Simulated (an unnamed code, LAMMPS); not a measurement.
# Ionic liquid EMIM+ dicyanamide at 450 K (144 atoms): cost and accuracy of settings, part 2 of 3

Aim: see how far forces, energy, pressure and gap of ionic liquid EMIM+ dicyanamide at 450 K (144 atoms) move when the settings change, and what each change costs. A setting counts as converged where the r.m.s. difference of forces stays under 1 % of the r.m.s. force.

unnamed code; Kohn-Sham DFT, PBE+D4, PAW (set soft_2), plane waves.

The cell: 48 C, 30 N and 66 H. The network of contacts between molecules at the start is that of the classical potential that made the cell. The density was typed from a rule of thumb and may lie off the real one at this temperature. Only the Γ point is sampled in the main run, in a cell whose shortest periodic width is 12 Å.

So far. Step 4 (Cutoff 300 eV): Forces differ from the reference by 73 meV/Å r.m.s., 3.9 % of their size, over a tolerance of 1 %; the energy by +117 meV/atom, the pressure by +0.82 GPa and the gap by +0.0081 eV. The setting is coarser than the default on purpose.

### Step 5. Support functions medium

The cell is solved in localised support functions.

This step: Kohn-Sham DFT, PBE+D4, PAW (set soft_2), localised support functions (medium) (unnamed code).

File input.yaml:

```yaml
crystal:
  lattice:
    - [11.70491, 0.0, 0.0]
    - [0.0, 11.70491, 0.0]
    - [0.0, 0.0, 11.70491]
  atoms:
    [... the 144 atom lines of step 3 ...]
kpoints:
  mp_grid: { grid: [1, 1, 1] }
hamiltonian:
  xc: pbe
  dispersion: d4
scf:
  occupations: { method: fixed }
  eigensolver: { kind: { support_functions: { accuracy: medium } } }
  max_iter: 150
output:
  forces: true
  stress: true
  populations: true
  dos:
    method: { smearing: { sigma: 0.15 } }
    de: 0.1
    projected: { site_lists: { C: [C], H: [H], "N": ["N"] } }
  eigenvalues: true
```

The run is started by

```console
$ dft run input.yaml --threads 4 --pin off --max-ram 8192MiB --backend cpu --events-out ev --progress --plain --runs-dir out
```

Log:

```text
Warning: scf.eigensolver.kind.support_functions: disabling space-group detection — the functions' gradient is summed over unrotated k-points, so no spatial operation reduces the k-mesh or symmetrises the density; time reversal is kept, so that k and −k are solved as one point where they differ and the mesh holds both, and exact exchange and, on two spinor components, a DFT+U term hold to it where the run has them: [...]
settings of this run that can trade accuracy for cost: scf.eigensolver.kind.support_functions [...]
[...]
Crystal: 144 atoms, lattice volume = 1603.630 Å³
Basis set: ecut = 420 eV, 31439 PW (Γ), exchange–correlation on 160×160×160 points (8 copies of the dense FFT grid, shifted against one another)
Bands: 245, of which v1, the nominal top of the filled ones, is band 204 counted from 1 (203 counted from 0)
Symmetry: 1 space group operations
k-points: 1
[...]
SCF iter   1: F=—  HF=-24632.296848 eV  |F-HF|=—  |Δ(HF+E_count)|=         —  Δρ=1.03e-1  dr2=1.79e2  ethr=1.00e-1
[...]
SCF iter  14: F=—  HF=-24603.894441 eV  |F-HF|=—  |Δ(HF+E_count)|=   1.63e-3  Δρ=1.23e-5  dr2=4.38e-6  ethr=3.90e-9  κ⁻¹=1.6e-4(r=7)
SCF iter  15: F=-24603.895091 eV  HF=-24603.895091 eV  |F-HF|=1.95e-7  |Δ(HF+E_count)|=   6.50e-4  Δρ=6.47e-6  dr2=1.43e-6  ethr=1.07e-9
SCF 1 converged in 15 iterations: F = -24603.906019 eV  dr2 = 1.43e-6
[...]
output.dos: on the support functions the solved levels are converged up to 4.981 eV from the Fermi level, so that the curves end at 4.175 eV, below the run's highest bands: a larger scf.n_extra_bands or scf.max_iter (beside forces or a stress its default or more) can extend them
SCF converged after 15 iterations
Stability not checked: this state was not tested for a lower state beside it, because the mixer in use, unlike msr1, does not test its closes by its own steps (another_mixer; see scf.mixing.algorithm and scf.lower_state_search)
Free energy (F): -24603.906019 eV
[...]
Internal energy: -24603.906019 eV  (E = F + TS)
E sigma→0 (E₀):  -24603.906019 eV
Fermi energy:    0.525730 eV
[...]
Σ components = -24603.906019   (vs F -24603.906019, Δ=0.00e0)
--- Forces (eV/Å), atoms counted from 1 ---
  atom   1  C      2.05579075     3.22249808     1.07956137
  atom   2  C      0.68516213     2.23282975     0.22823225
  atom   3  N     -1.00183429     2.42946052     0.28066689
  atom   4  C      0.65480541    -0.40039601    -0.41969125
[...]
atom 144  N      2.24878768    -0.86830178    -0.02618544
  max |Σ_I F_I| component: 4.29e-3 eV/Å
--- Stress (GPa, compression-positive) ---
        0.235132      -0.468401      -0.326453
       -0.468398       1.357464      -1.392470
       -0.326457      -1.392476       1.807769
  P = ⅓ Tr σ = 1.1335 GPa (11.335 kbar)
--- Band table (eV) ---
[...]
--- Löwdin populations: 144 sites ---
  site symbol       q [e]
     0      C      4.4576
     1      C      4.1785
     2      N      4.9423
[...]
143      N      5.3543
  spilling = 0.013674 (of n_electrons = 408.000000)
[...]
```

The job ended after 76 s (4 threads of Intel Xeon 6975P-C (Granite Rapids), shared host; peak memory 2.5 GiB; 4.8 min of CPU time).

The program notes that the band table was not solved further than the SCF left it and it switched symmetry off.

Keys that differ from the reference: support_functions.accuracy = "medium" and scf.max_iter = 150.

Forces differ from the reference by 6.0 meV/Å r.m.s., 0.32 % of their size, within a tolerance of 1 %; the energy by -3.8 meV/atom and the pressure by -0.033 GPa. It took 76 s and 15 cycles; the reference's time can't be set against it, since the two runs asked for unlike analyses.

### Step 6. Functional PBE0+D4

PBE0 mixes in a quarter of exact exchange at all ranges. Besides, the parameters of the dispersion term change with the functional.

This step: Kohn-Sham DFT, PBE0+D4, PAW (set soft_2), plane waves (unnamed code).

input.yaml, as its differences from that of step 5:

```diff
@@ -10,3 +10,3 @@
 hamiltonian:
-  xc: pbe
+  xc: pbe0
   dispersion: d4
@@ -14,4 +14,2 @@
   occupations: { method: fixed }
-  eigensolver: { kind: { support_functions: { accuracy: medium } } }
-  max_iter: 150
 output:
```

Log:

```text
Warning: output.stress: scf.convergence.dr2_threshold = 1e-7 eV (the SCF's general default) is looser than the 1.6e-9 eV advised for a printed stress (1e-10 eV for each atom of the cell: 144, of which 16 are counted). What an SCF threshold leaves in a stress goes as its square root, and in the free energy as the threshold itself, and one threshold admits the most on a small cell: [...]
Warning: output.stress: scf.exx.energy_threshold = 1e-6 eV is looser than the 1.6e-7 eV advised for a stress under a hybrid functional (1e-8 eV for each atom of the cell: 144, of which 16 are counted). Every SCF of the exchange loop can meet its threshold on dr2 while the loop round them stops early: [...]
[...]
davidson cushion auto → on  (no smearing: the cushion is to keep the highest requested band from converging to the state above it; pin scf.eigensolver.cushion to override)
Crystal: 144 atoms, lattice volume = 1603.630 Å³
Basis set: ecut = 420 eV, 31439 PW (Γ), exchange–correlation on 160×160×160 points (8 copies of the dense FFT grid, shifted against one another)
Bands: 348, of which v1, the nominal top of the filled ones, is band 204 counted from 1 (203 counted from 0)
Symmetry: 1 space group operations
[...]
k-points: 1
[...]
SCF iter   1: F=—  HF=-24602.966432 eV  |F-HF|=—  |Δ(HF+E_count)|=         —  Δρ=6.66e-3  dr2=1.08e0  ethr=1.77e-3  ⟨swp⟩=9.0  Hψ=1886  notcnv=0
[...]
SCF iter   5: F=—  HF=-24602.732856 eV  |F-HF|=—  |Δ(HF+E_count)|=   9.12e-4  Δρ=4.26e-4  dr2=2.30e-3  ethr=5.64e-7  ⟨swp⟩=3.0  Hψ=1637  notcnv=0
SCF iter   6: F=-24602.733733 eV  HF=-24602.733662 eV  |F-HF|=7.17e-5  |Δ(HF+E_count)|=   8.06e-4  Δρ=1.83e-4  dr2=3.86e-4  ethr=5.64e-7  ⟨swp⟩=4.0  Hψ=947  notcnv=0
SCF 1 stopped early in 6 iterations: F = -24602.733733 eV  dr2 = 3.86e-4
[...]
Frozen-core exchange: fock
SCF iter   1: F=—  HF=-24604.411913 eV  |F-HF|=—  |Δ(HF+E_count)|=         —  Δρ=6.49e-3  dr2=4.16e-1  ethr=9.46e-7  ⟨swp⟩=10.0  Hψ=2155  notcnv=0
[...]
SCF iter   8: F=—  HF=-24604.424874 eV  |F-HF|=—  |Δ(HF+E_count)|=   1.37e-4  Δρ=1.11e-4  dr2=2.34e-4  ethr=5.33e-8  ⟨swp⟩=6.0  Hψ=1089  notcnv=0
SCF iter   9: F=-24604.424782 eV  HF=-24604.424813 eV  |F-HF|=3.12e-5  |Δ(HF+E_count)|=   6.15e-5  Δρ=4.43e-5  dr2=3.74e-5  ethr=5.29e-8  ⟨swp⟩=6.0  Hψ=808  notcnv=0
SCF 2 stopped early in 9 iterations: F = -24604.424782 eV  dr2 = 3.74e-5
  Residual-converged pass: ⟨swp⟩=4.0  Hψ=902  notcnv=0  max |occ|·‖R‖ = 5.1e-6 eV (tolerance 6.7e-6 eV)  dr2=3.65e-5  dr2_onsite=8.83e-7  max |Δocc| = 0.0e0
[...]
hybrid outer 1: dexx = +1.790e-1 eV, tail = 1.72e-4 eV
Frozen-core exchange: fock
SCF iter   1: F=—  HF=-24604.423942 eV  |F-HF|=—  |Δ(HF+E_count)|=         —  Δρ=1.95e-5  dr2=4.59e-6  ethr=2.11e-7  ⟨swp⟩=6.0  Hψ=840  notcnv=0
[...]
SCF iter   5: F=—  HF=-24604.423946 eV  |F-HF|=—  |Δ(HF+E_count)|=   3.95e-8  Δρ=1.23e-6  dr2=2.56e-8  ethr=4.96e-11  ⟨swp⟩=10.0  Hψ=981  notcnv=0
SCF iter   6: F=-24604.423946 eV  HF=-24604.423946 eV  |F-HF|=2.98e-9  |Δ(HF+E_count)|=   4.82e-9  Δρ=4.18e-7  dr2=3.72e-9  ethr=5.86e-12  ⟨swp⟩=12.0  Hψ=940  notcnv=0
SCF 3 converged in 6 iterations: F = -24604.423946 eV  dr2 = 3.72e-9
[...]
hybrid outer 2: dexx = +4.160e-6 eV, tail = 2.14e-8 eV, Δε = 1.81e-3 eV (about 2.34e-5 eV left of the loop's levels), ΔF = 4.02e-3 eV/Å (tail 2.73e-4)
the search or the solves at the SCF's close seem to have found levels that the self-consistency loop had missed (the run counts 1). By its estimate they hold under 1e-12 electrons; where the run keeps them, the occupations were computed again with them
hybrid SCF converged: 2 outer / 15 inner (+6 warm-up), last move |dexx| = 4.16e-6 eV, tail = 2.14e-8 eV
[...]
Free energy (F): -24604.423946 eV
Frozen-core exchange: fock
[...]
Internal energy: -24604.423946 eV  (E = F + TS)
E sigma→0 (E₀):  -24604.423946 eV
Fermi energy:    -0.705294 eV
[...]
Σ components = -24604.423946   (vs F -24604.423946, Δ=0.00e0)
--- Forces (eV/Å), atoms counted from 1 ---
  atom   1  C      2.10320910     3.29802661     1.12381268
  atom   2  C      0.63905271     2.21866563     0.27029308
  atom   3  N     -1.45664857     2.57873573     0.35083521
  atom   4  C      0.31486056    -0.04822733    -0.55686169
[...]
atom 144  N      0.68710118    -0.70082069     0.40150282
  max |Σ_I F_I| component: 2.19e-4 eV/Å
--- Stress (GPa, compression-positive) ---
       -3.208926      -0.723513      -0.206711
       -0.723514      -1.302684      -0.834649
       -0.206711      -0.834649      -0.659375
  P = ⅓ Tr σ = -1.7237 GPa (-17.237 kbar)
--- Band table (eV) ---
[...]
--- Löwdin populations: 144 sites ---
  site symbol       q [e]
     0      C      4.4505
     1      C      4.1682
     2      N      4.9625
[...]
143      N      5.3687
  spilling = 0.014028 (of n_electrons = 408.000000)
```

Wall time 2.7 min (4 threads); peak memory 4.7 GiB; 10 min of CPU time.

The program notes that the exchange threshold is loose for the stress and the SCF threshold is loose for the stress.

Forces differ from the reference by 389 meV/Å r.m.s., 21 % of their size; the pressure by -2.9 GPa and the gap by +2.1 eV. It took 2.7 min and 21 cycles; the reference's time can't be set against it, since the two runs asked for unlike analyses.

### Step 7. Functional RPBE+D4

This functional strengthens the gradient correction of exchange, which tends to weaken binding against PBE. Besides, the parameters of the dispersion term change with the functional.

This step: Kohn-Sham DFT, RPBE+D4, PAW (set soft_2), plane waves (unnamed code).

input.yaml, as its differences from that of step 6:

```diff
@@ -10,3 +10,3 @@
 hamiltonian:
-  xc: pbe0
+  xc: rpbe
   dispersion: d4
@@ -19,3 +19,3 @@
   dos:
-    method: { smearing: { sigma: 0.15 } }
+    method: { smearing: { sigma: 0.08 } }
     de: 0.1
```

Log:

```text
[...]
Crystal: 144 atoms, lattice volume = 1603.630 Å³
Basis set: ecut = 420 eV, 31439 PW (Γ), exchange–correlation on 160×160×160 points (8 copies of the dense FFT grid, shifted against one another)
Bands: 348, of which v1, the nominal top of the filled ones, is band 204 counted from 1 (203 counted from 0)
Symmetry: 1 space group operations
[...]
k-points: 1
[...]
SCF iter   1: F=—  HF=-24735.171403 eV  |F-HF|=—  |Δ(HF+E_count)|=         —  Δρ=7.89e-3  dr2=1.35e0  ethr=1.77e-3  ⟨swp⟩=5.0  Hψ=1217  notcnv=0  defer=142
[...]
SCF iter  10: F=—  HF=-24734.918148 eV  |F-HF|=—  |Δ(HF+E_count)|=   4.94e-7  Δρ=4.38e-6  dr2=2.92e-7  ethr=4.63e-10  ⟨swp⟩=2.0  Hψ=414  notcnv=0  defer=137
SCF iter  11: F=-24734.918148 eV  HF=-24734.918148 eV  |F-HF|=6.31e-8  |Δ(HF+E_count)|=   9.16e-8  Δρ=2.36e-6  dr2=9.92e-8  ethr=2.45e-11  ⟨swp⟩=16.0  Hψ=2480  notcnv=0
WARN: dispersion: an atom stands within reach of a switch of its C6 between two reference coordination numbers of its element: through that C6 alone, e_disp changes by 0.025 eV or more while the distances to its neighbours run over a stretch of 0.05 Å that contains this geometry (sites counted from 0 in the run's list of atoms or, [...]
SCF 1 converged in 11 iterations: F = -24734.918148 eV  dr2 = 9.92e-8
[...]
SCF converged after 11 iterations
Free energy (F): -24734.918148 eV
[...]
Internal energy: -24734.918148 eV  (E = F + TS)
E sigma→0 (E₀):  -24734.918148 eV
Fermi energy:    0.685834 eV
[...]
Σ components = -24734.918148   (vs F -24734.918148, Δ=0.00e0)
--- Forces (eV/Å), atoms counted from 1 ---
  atom   1  C      2.04655421     3.31767872     0.92833020
  atom   2  C      0.87058889     2.21636335     0.34939447
  atom   3  N     -0.87337589     2.55175060     0.19905514
  atom   4  C      0.81516204    -0.67507437    -0.35082678
[...]
atom 144  N      2.54218393    -0.89947695    -0.11231692
  max |Σ_I F_I| component: 4.10e-4 eV/Å
--- Stress (GPa, compression-positive) ---
        1.161106      -0.377031      -0.375996
       -0.377032       2.102088      -1.638233
       -0.375996      -1.638233       2.438964
  P = ⅓ Tr σ = 1.9007 GPa (19.007 kbar)
--- Band table (eV) ---
[...]
--- Löwdin populations: 144 sites ---
  site symbol       q [e]
     0      C      4.4445
     1      C      4.1691
     2      N      4.9462
[...]
143      N      5.3578
  spilling = 0.014169 (of n_electrons = 408.000000)
```

Elapsed: 11 s, on 4 threads; peak memory 1.9 GiB.

The program notes that the dispersion model switches parameters near this geometry.

Forces differ from the reference by 118 meV/Å r.m.s., 6.4 % of their size; the pressure by +0.73 GPa and the gap by -0.019 eV. The program warns that the dispersion model switches parameters near this geometry, so part of the change in forces and pressure may be an artefact.

### Step 8. Own harder PAW set (870 eV)

The potentials are swapped, which tests an error that a higher cutoff doesn't remove. Both sets freeze the same number of core electrons. Besides, the cutoff goes from 420 to 870 eV.

This step: Kohn-Sham DFT, PBE+D4, PAW (dft set), plane waves (unnamed code).

input.yaml, as its differences from that of step 7:

```diff
@@ -10,4 +10,5 @@
 hamiltonian:
-  xc: rpbe
+  xc: pbe
   dispersion: d4
+  pseudopotentials: { kind: paw, source: dft }
 scf:
@@ -17,3 +18,3 @@
   stress: true
-  populations: true
+  populations: intrinsic
   dos:
```

Log:

```text
[...]
Crystal: 144 atoms, lattice volume = 1603.630 Å³
Basis set: ecut = 870 eV, 93285 PW (Γ), exchange–correlation on 240×240×240 points (8 copies of the dense FFT grid, shifted against one another)
Bands: 348, of which v1, the nominal top of the filled ones, is band 204 counted from 1 (203 counted from 0)
Symmetry: 1 space group operations
[...]
k-points: 1
[...]
SCF iter   1: F=—  HF=-24683.596748 eV  |F-HF|=—  |Δ(HF+E_count)|=         —  Δρ=1.19e-1  dr2=2.18e2  ethr=3.10e-3  ⟨swp⟩=5.0  Hψ=1473  notcnv=0  defer=140
[...]
SCF iter  13: F=—  HF=-24603.746162 eV  |F-HF|=—  |Δ(HF+E_count)|=   4.73e-7  Δρ=3.80e-6  dr2=2.67e-7  ethr=1.84e-10  ⟨swp⟩=2.0  Hψ=402  notcnv=0  defer=137
SCF iter  14: F=-24603.746162 eV  HF=-24603.746162 eV  |F-HF|=4.03e-9  |Δ(HF+E_count)|=   2.02e-8  Δρ=1.50e-6  dr2=3.63e-8  ethr=2.45e-11  ⟨swp⟩=21.0  Hψ=3110  notcnv=0
SCF 1 converged in 14 iterations: F = -24603.746162 eV  dr2 = 3.63e-8
[...]
SCF converged after 14 iterations
Free energy (F): -24603.746162 eV
[...]
Internal energy: -24603.746162 eV  (E = F + TS)
E sigma→0 (E₀):  -24603.746162 eV
Fermi energy:    0.530859 eV
[...]
Σ components = -24603.746162   (vs F -24603.746162, Δ=0.00e0)
--- Forces (eV/Å), atoms counted from 1 ---
  atom   1  C      2.04974115     3.21174264     1.07886165
  atom   2  C      0.68827954     2.22889577     0.22151521
  atom   3  N     -0.98866429     2.43744369     0.27756452
  atom   4  C      0.66236414    -0.42638662    -0.41327796
[...]
atom 144  N      2.26950293    -0.87107902    -0.03125571
  max |Σ_I F_I| component: 9.58e-5 eV/Å
--- Stress (GPa, compression-positive) ---
        0.272650      -0.466745      -0.326483
       -0.466745       1.381122      -1.403818
       -0.326483      -1.403818       1.834749
  P = ⅓ Tr σ = 1.1628 GPa (11.628 kbar)
--- Band table (eV) ---
[...]
--- intrinsic populations: 144 sites ---
  site symbol       q [e]
     0      C      4.5073
     1      C      4.2151
     2      N      5.0531
[...]
143      N      5.4718
  spilling = 0.000000 (of n_electrons = 408.000000)
```

The job ended after 33 s (4 threads; peak memory 5 GiB).

Keys that differ from the reference: hamiltonian.pseudopotentials.kind = "paw" and hamiltonian.pseudopotentials.source = "dft".

Forces differ from the reference by 10 meV/Å r.m.s., 0.55 % of their size. It took 33 s and 14 cycles; the reference's time can't be set against it, since the two runs asked for unlike analyses.

### Step 9. Dispersion off

The dispersion term is taken out, to show its share in the forces. Such a term doesn't depend on the density, so the levels stay.

This step: Kohn-Sham DFT, PBE, PAW (set soft_2), plane waves (unnamed code).

input.yaml, the sections that differ from step 8:

```yaml
hamiltonian:
  xc: pbe
output:
  forces: true
  stress: true
  populations: true
  dos:
    method: { smearing: { sigma: 0.15 } }
    de: 0.1
    projected: { site_lists: { C: [C], H: [H], "N": ["N"] } }
  eigenvalues: true
# crystal, kpoints, scf: as in step 8
```

Log:

```text
[...]
Crystal: 144 atoms, lattice volume = 1603.630 Å³
Basis set: ecut = 420 eV, 31439 PW (Γ), exchange–correlation on 160×160×160 points (8 copies of the dense FFT grid, shifted against one another)
Bands: 348, of which v1, the nominal top of the filled ones, is band 204 counted from 1 (203 counted from 0)
Symmetry: 1 space group operations
[...]
k-points: 1
[...]
SCF iter   1: F=—  HF=-24595.378640 eV  |F-HF|=—  |Δ(HF+E_count)|=         —  Δρ=6.67e-3  dr2=1.09e0  ethr=1.77e-3  ⟨swp⟩=5.0  Hψ=1218  notcnv=0  defer=142
[...]
SCF iter  10: F=—  HF=-24595.136711 eV  |F-HF|=—  |Δ(HF+E_count)|=   7.77e-7  Δρ=4.17e-6  dr2=3.06e-7  ethr=4.29e-10  ⟨swp⟩=2.0  Hψ=414  notcnv=0  defer=137
SCF iter  11: F=-24595.136711 eV  HF=-24595.136711 eV  |F-HF|=2.15e-8  |Δ(HF+E_count)|=   1.02e-7  Δρ=2.04e-6  dr2=7.65e-8  ethr=2.45e-11  ⟨swp⟩=16.0  Hψ=2469  notcnv=0
SCF 1 converged in 11 iterations: F = -24595.136711 eV  dr2 = 7.65e-8
[...]
SCF converged after 11 iterations
Free energy (F): -24595.136711 eV
[...]
Internal energy: -24595.136711 eV  (E = F + TS)
E sigma→0 (E₀):  -24595.136711 eV
Fermi energy:    0.526269 eV
[...]
Σ components = -24595.136711   (vs F -24595.136711, Δ=0.00e0)
--- Forces (eV/Å), atoms counted from 1 ---
  atom   1  C      2.06776669     3.21862755     1.08280050
  atom   2  C      0.68363997     2.23399900     0.21199881
  atom   3  N     -1.05920251     2.38009218     0.30500982
  atom   4  C      0.64444292    -0.37180634    -0.41667297
[...]
atom 144  N      2.25990564    -0.87108354    -0.02373552
  max |Σ_I F_I| component: 4.03e-4 eV/Å
--- Stress (GPa, compression-positive) ---
        1.035323      -0.494038      -0.311141
       -0.494038       2.160902      -1.317248
       -0.311142      -1.317249       2.667342
  P = ⅓ Tr σ = 1.9545 GPa (19.545 kbar)
--- Band table (eV) ---
[...]
--- Löwdin populations: 144 sites ---
  site symbol       q [e]
     0      C      4.4578
     1      C      4.1786
     2      N      4.9425
[...]
143      N      5.3544
  spilling = 0.013678 (of n_electrons = 408.000000)
```

Run time: 9.3 s. Hardware: 4 threads; peak memory 1.9 GiB.

Forces differ from the reference by 26 meV/Å r.m.s., 1.4 % of their size; the pressure by +0.79 GPa.

(Part 2 of 3 ends here.)

[Logs are printed without paths, hosts, clocks, repeated set-up lines and the standing remarks that a program may print on its own settings, such as how far it seeks lower states.]

[Hosts, paths, dates, database ids (printed as entryN), source tags and the programs' standing remarks are cut or masked in the printed files.]
